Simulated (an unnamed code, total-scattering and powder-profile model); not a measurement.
## The PDF of Li2ScBr4

Space group I-4 (no. 82), a = 6.2023 Å, c = 11.4704 Å.

```csv
site,atom,x,y,z
8g,Br,0.2670,0.2438,0.1226
2a,Sc,0,0,0
2d,Li,1/2,0,1/4
2b,Li,1/2,1/2,0
```

A made-up structure: cell and coordinates come from a PBE relaxation of a made-up starting structure.

Simulated PDF in the usual small-box form: Gaussian pair peaks weighted by bi bj/⟨b⟩² (atomic numbers for X-rays), the baseline −4πρ₀r, resolution damping and a Fourier cut at Qmax. Settings: X-ray weights (bi = Z), Uiso Br 0.0105, Sc 0.0111, Li 0.0188 Å², Qmax 24 Å⁻¹, Qdamp 0.045 Å⁻¹, Qbroad 0.02 Å⁻¹, δ₂ 2 Å², r up to 10.0 Å.

Q: Where are the maxima of G(r), and which pairs make the first ones?

| maximum (Å) | G (Å⁻²) | heaviest pairs near it |
| --- | --- | --- |
| 2.63 | 1.1 | Br–Sc 2.647 Å, 1 per Br on average; Br–Li 2.560 Å, 2 per Br on average |
| 4.22 | 5.6 | Br–Br 4.141 to 4.296 Å, 8 per Br on average |

Weights bi bj/⟨b⟩² an atom pair: Br–Br 2.15, Br–Sc 1.29, Br–Li 0.18, Sc–Sc 0.77, Sc–Li 0.11, Li–Li 0.02.

Maxima of clear prominence from the shortest distance on, r in Å (G in Å⁻²): 2.63 (1.1), 4.22 (5.6), 5.74 (-1.0), 6.22 (0.1), 7.39 (4.2), 9.10 (0.8), 9.76 (0.7).

```text
 0.90  -0.36   1.00  -0.40   1.10  -0.44   1.20  -0.48
 1.30  -0.52   1.40  -0.56   1.50  -0.59   1.60  -0.64
 1.70  -0.68   1.80  -0.71   1.90  -0.76   2.00  -0.79
 2.10  -0.83   2.20  -0.85   2.30  -0.78   2.40  -0.46
 2.50   0.32   2.60   1.06   2.70   0.83   2.80  -0.16
 2.90  -0.90   3.00  -1.14   3.10  -1.22   3.20  -1.26
 3.30  -1.30   3.40  -1.34   3.50  -1.38   3.60  -1.42
 3.70  -1.44   3.80  -1.32   3.90  -0.68   4.00   1.18
 4.10   3.90   4.20   5.58   4.30   5.03   4.40   3.22
 4.50   1.51   4.60   0.37   4.70  -0.15   4.80  -0.14
 4.90   0.04   5.00   0.08   5.10  -0.12   5.20  -0.59
 5.30  -1.20   5.40  -1.67   5.50  -1.74   5.60  -1.40
 5.70  -1.04   5.80  -1.10   5.90  -1.39   6.00  -1.22
 6.10  -0.45   6.20   0.12   6.30  -0.09   6.40  -0.55
 6.50  -0.65   6.60  -0.65   6.70  -0.99   6.80  -1.57
 6.90  -1.84   7.00  -1.18   7.10   0.62   7.20   2.70
 7.30   3.94   7.40   4.20   7.50   3.85   7.60   2.71
 7.70   0.92   7.80  -0.58   7.90  -1.20   8.00  -1.31
 8.10  -1.31   8.20  -1.20   8.30  -0.89   8.40  -0.48
 8.50  -0.07   8.60   0.30   8.70   0.43   8.80   0.27
 8.90   0.17   9.00   0.48   9.10   0.77   9.20   0.30
 9.30  -0.82   9.40  -1.58   9.50  -1.27   9.60  -0.24
 9.70   0.55   9.80   0.65   9.90   0.16  10.00  -0.65
```
(pairs of r in Å and G in Å⁻²)

Partial contributions at the maxima (each with its share of the baseline):

```
r (Å)  Br-Br  Br-Sc  Br-Li  Sc-Sc  Sc-Li  Li-Li
 2.60   -0.7    1.4    0.4    0.0    0.0    0.0
 4.20    5.9   -0.3   -0.1    0.0    0.1    0.0
 5.70   -0.4   -0.5   -0.1    0.0    0.0    0.0
 6.20    0.5   -0.4   -0.1    0.1    0.0    0.0
 7.40    4.2   -0.1   -0.1    0.1    0.0    0.0
 9.10    0.1    0.5    0.2    0.0    0.0    0.0
 9.80    0.8   -0.1   -0.1   -0.1    0.0    0.0
```

The run (unnamed code, cell relaxation, PBE, Li2ScBr4, 7 atoms, k-mesh 6×6×6, cutoff 420 eV) took 17 s on 4 threads of Intel Xeon 6975P-C (Granite Rapids), shared host.

[Logs are printed without paths, hosts, clocks, repeated set-up lines and the standing remarks that a program may print on its own settings, such as how far it seeks lower states.]

[A formula made up here can match a known compound.]
